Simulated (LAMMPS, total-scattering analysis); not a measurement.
# Bridging oxygens and Qⁿ classes in the glass 70 SiO₂ – 10 CoO – 20 Na₂O

Cobalt-bearing soda silicate glasses are used as blue colourants and in enamels. How easily such a glass flows when hot, and how well it resists water when cold, depends strongly on how many links remain between its SiO₄ tetrahedra. The composition fixes the average number of links, but not how they are shared out among the tetrahedra. Both are worked out here for a cell of glass that was also made by melting and quenching in a simulation.

| quantity | symbol | value | unit | origin |
| --- | --- | --- | --- | --- |
| atoms of Si in the cell | $N_{Si}$ | 73 | – | from the composition of the simulated cell |
| atoms of O in the cell | $N_{O}$ | 177 | – | from the composition of the simulated cell |
| share of free oxygens | $f_0$ | 0.60 | % | computed [1] |
| share of oxygens with three formers | $f_3$ | 0 | % | computed [1] |

[1] Computed: LAMMPS, classical molecular dynamics, Morse and Coulomb pair potential with partial charges (Pedone and co-workers, 2006).

## A student's solution (it contains an error)

> In pure silica there are two oxygens for each silicon, and all of them bridge. The oxygens brought in by CoO and Na₂O are extra, so they are the non-bridging ones:
>
> $$N_{NBO}=N_O-2T=177-2\times73=31$$
>
> This makes $31/73=0.425$ non-bridging oxygens a tetrahedron. Each tetrahedron therefore keeps about 3.6 of its four bridges.

## An added oxygen opens a bridge

*Tutor's comments.* The 31 extra oxygens are counted correctly, but their effect is not. An added oxygen attaches itself to a silicon by opening an Si–O–Si bridge. The oxygen that used to bridge is then left with one silicon, and the new one also has one. Each added oxygen thus makes two non-bridging oxygens.

Two checks would have shown the error. In a metasilicate, with three oxygens for each silicon, the student's rule gives one non-bridging oxygen a tetrahedron, whereas the chains of such a compound need two. The bonds do not add up either: the student leaves $2T$ oxygens bridging, and these already use all $4T$ silicon–oxygen bonds, so that none remain for the other 31.

## Counting bonds from both ends

Take silicon as the only network former, so that $T=N_{Si}=73$, and let each silicon bind four oxygens. Suppose further that every oxygen binds either one silicon or two. Counting atoms, and then bonds, gives

$$N_{BO}+N_{NBO}=N_O,\qquad 2N_{BO}+N_{NBO}=4T.$$

Twice the first equation less the second is

$$N_{NBO}=2N_O-4T=2\times177-4\times73=62.$$

The bridging oxygens number $177-62=115$. The non-bridging share is

$$f_{NBO}=100\times\frac{62}{177}=35.0\ \%.$$

For each tetrahedron,

$$\frac{N_{NBO}}{T}=\frac{62}{73}=0.849,\qquad \bar n=4-0.849=3.15.$$

## Two ways to share out the bridges

A tetrahedron with $n$ bridges belongs to class Qⁿ. If each corner bridges independently with probability $p=\bar n/4$, the classes follow the binomial law:

$$Q^n_{rand}=100\binom4n p^n(1-p)^{4-n}.$$

Here $p=3.15/4=0.787$, cut to three figures, and

$$Q^4_{rand}=100\times0.787^4=38.4\ \%.$$

The ratio of Q³ to Q⁴ is $4(1-p)/p$, slightly above one, so the random model makes Q³ the largest class.

If the non-bridging oxygens instead avoid each other, only the classes on either side of $\bar n$ occur, Q³ and Q⁴. Their mean must be $\bar n$, which requires

$$Q^4_{bin}=100(\bar n-3)=100\times(3.15-3)=15.0\ \%.$$

## Is the network rigid?

An atom with $r$ bonds carries $r/2$ bond-length constraints, since each bond is shared by two atoms, and for $r\ge2$ also $2r-3$ independent angular ones. That makes 7 for silicon and 2 for a bridging oxygen. A non-bridging oxygen has no angle of its own and carries ½. Over silicon and oxygen together,

$$n_c=\frac{7\times73+2\times115+62/2}{73+177}=3.09.$$

The rigidity threshold is three, but the small excess decides nothing. The Si–O–Si angle is soft. Dropping it removes 115 constraints from 250 atoms, nearly half a constraint an atom, and puts the network well below the threshold. The constraints of the sodium and cobalt ions are left out as well.

## What the quenched melt shows

The simulation is classical molecular dynamics with a fitted pair potential, not an electronic-structure calculation. Two atoms count as bonded when they are closer than the first minimum of their pair function.

Oxygens by number of formers bound, simulated glass (computed: LAMMPS, classical molecular dynamics, Morse and Coulomb pair potential with partial charges (Pedone and co-workers, 2006)):

| formers bound | share (%) |
| --- | --- |
| 0 | 0.600 |
| 1 | 33.6 |
| 2 | 65.9 |
| 3 or more | 0 |

A few oxygens bind no silicon at all. With these free oxygens and with triclusters (oxygens bound to three silicons) admitted, the same elimination gives

$$N_1+2N_0-N_3=2N_O-4T,$$

where the subscript is the number of silicons bound. The expected share of oxygens with one silicon becomes

$$f_1'=f_{NBO}-2f_0+f_3=35.0-2\times0.60+0=33.8\ \%.$$

The simulated tetrahedra are spread as follows.

Qⁿ classes over all tetrahedra, simulated glass (computed: LAMMPS, classical molecular dynamics, Morse and Coulomb pair potential with partial charges (Pedone and co-workers, 2006)):

| n | share (%) |
| --- | --- |
| 0 | 0 |
| 1 | 1.40 |
| 2 | 15.7 |
| 3 | 46.4 |
| 4 | 36.5 |

| quantity | by hand | reference | unit | hand value less reference |
| --- | --- | --- | --- | --- |
| share of non-bridging oxygens | 35.0 | 33.6 (a) | % | +1.4 |
| the same with free oxygens and triclusters counted | 33.8 | 33.6 (a) | % | +0.20 |
| mean number of bridges | 3.15 | 3.18 (a) | – | −0.030 |
| share of Q4, random model | 38.4 | 36.5 (a) | % | +1.9 |
| share of Q4, two-class model | 15.0 | 36.5 (a) | % | −21.5 |

(a) Full calculation, as in [1].

## How much the agreement proves

The simple count gives 1.4 points too many non-bridging oxygens, and the free oxygens account for 1.2 of them. What remains is less than one oxygen in the cell, which is agreement. The corrected count takes $f_0$ and $f_3$ from the simulation itself, however, so it is bookkeeping and not a prediction. What it confirms is that silicon in this simulated glass is four-coordinated almost throughout; silicon with five or six neighbours would break the count. The free-oxygen share amounts to about one atom in this cell, too few to fix its value for the bulk glass.

That one atom also explains the miss in $\bar n$: two fewer non-bridging oxygens among 73 tetrahedra raise the mean by about 0.03.

The class populations are the real test of the two sharing models. The random model misses Q⁴ by 1.9 points, between one and two tetrahedra. Because $Q^4_{rand}$ varies as $p^4$, using the simulated mean would raise it by about 1.5 points and widen the miss to two or three tetrahedra. A cell this small cannot resolve such a difference. The two-class model is 21.5 points too low, and the simulated mean would recover only three of them. It also forbids the Q² tetrahedra, which make up 15.7 % of the simulated glass.

This verdict holds for the simulated glass. Quenching at simulation rates freezes in the disorder of a hot melt. A glass cooled slowly in a crucible has time to order further, and its spread can be expected to lie nearer the two-class limit.

The composition therefore lets 115 of the 177 oxygens bridge and gives each tetrahedron a little over three links. The simulation bears this out to within about one free oxygen, and it spreads the links nearly at random.

## A neighbouring count: cobalt as a former

The blue of such glasses comes from cobalt surrounded by four oxygens, yet the count above treats cobalt as a modifier and calls an Si–O–Co oxygen non-bridging. The same law can be applied with cobalt included in $T$. Each four-coordinated cobalt then lowers the expected number of oxygens bound to a single former by four. In the simulated glass nearly every cobalt does have four oxygen neighbours. Comparing the expected number with the simulated neighbours of each oxygen would test whether cobalt binds mainly the oxygens that silicon leaves non-bridging, or also crowds onto oxygens that already bridge two silicons.

Measured cost of a run of the study that this comes from (LAMMPS, dynamics of 20868 steps in all, Na42Co10Si73O177, 302 atoms): 26 s on 1 thread of AMD EPYC 9R45 (Zen 5), shared host.
